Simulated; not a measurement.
Entries from a set of simulations; values are calculated unless marked as measured.

```xyz
10
Lattice="3.610 0.000 0.000 0.000 5.105 0.000 0.000 0.000 22.517" Properties=species:S:1:pos:R:3 subject="Simulated STM of Cu(110)-(2x1)-Sn surface alloy" method="plane-wave DFT, LDA, built-in PAW; Tersoff-Hamann images (and 4 further levels or steps)" program="unnamed code" settings_of_one_run="cutoff 420 eV, 16×12×1 k-mesh, Fermi-Dirac occupations, smearing width 0.05 eV, surface Cu(110)-(2x1)-Sn surface alloy, biases (-0.3, -1, -2, 0.3, 1, 2) V, heights (3, 5) Å, PAW set soft 2" cost="6 runs, 22 min in all on 4 threads of Arm Neoverse V1, shared host (the runs of this entry)" notes="The program’s warnings: published levels not confirmed and xc potential rough in thin density. The in-plane cell was held at the value typed in, not relaxed. Spin-orbit coupling is left out, which matters for the bands of elements this heavy." work_function="4.68 eV" filled_states_sample_bias_minus_0p3_v_setpoint_the_mean_density_at_3_a="corrugation 1.1 Å, highest over Sn" filled_states_sample_bias_minus_0p3_v_setpoint_the_mean_density_at_5_a="corrugation 0.35 Å, highest over Sn" filled_states_sample_bias_minus_1_v_setpoint_the_mean_density_at_3_a="corrugation 0.80 Å, highest over Sn" filled_states_sample_bias_minus_1_v_setpoint_the_mean_density_at_5_a="corrugation 0.33 Å, highest over Sn" filled_states_sample_bias_minus_2_v_setpoint_the_mean_density_at_3_a="corrugation 0.76 Å, highest over Sn" filled_states_sample_bias_minus_2_v_setpoint_the_mean_density_at_5_a="corrugation 0.33 Å, highest over Sn" empty_states_sample_bias_plus_0p3_v_setpoint_the_mean_density_at_3_a="corrugation 0.87 Å, highest over Sn" empty_states_sample_bias_plus_0p3_v_setpoint_the_mean_density_at_5_a="corrugation 0.33 Å, highest over Sn" empty_states_sample_bias_plus_1_v_setpoint_the_mean_density_at_3_a="corrugation 0.90 Å, highest over Sn" empty_states_sample_bias_plus_1_v_setpoint_the_mean_density_at_5_a="corrugation 0.42 Å, highest over Sn" empty_states_sample_bias_plus_2_v_setpoint_the_mean_density_at_3_a="corrugation 0.65 Å, highest over Sn" empty_states_sample_bias_plus_2_v_setpoint_the_mean_density_at_5_a="corrugation 0.26 Å, highest over Sn"
Cu    0.000    0.000    8.500
Cu    0.000    2.553    8.500
Cu    1.805    1.276    9.776
Cu    1.805    3.829    9.776
Cu    0.000    0.000   10.925
Cu    0.000    2.553   10.965
Cu    1.805    1.257   12.209
Cu    1.805    3.849   12.209
Cu    0.000    0.000   13.335
Sn    0.000    2.553   13.765
```

[Logs are printed without paths, hosts, clocks, repeated set-up lines and the standing remarks that a program may print on its own settings, such as how far it seeks lower states.]

[Hosts, paths, dates, database ids (printed as entryN), source tags and the programs' standing remarks are cut or masked in the printed files.]
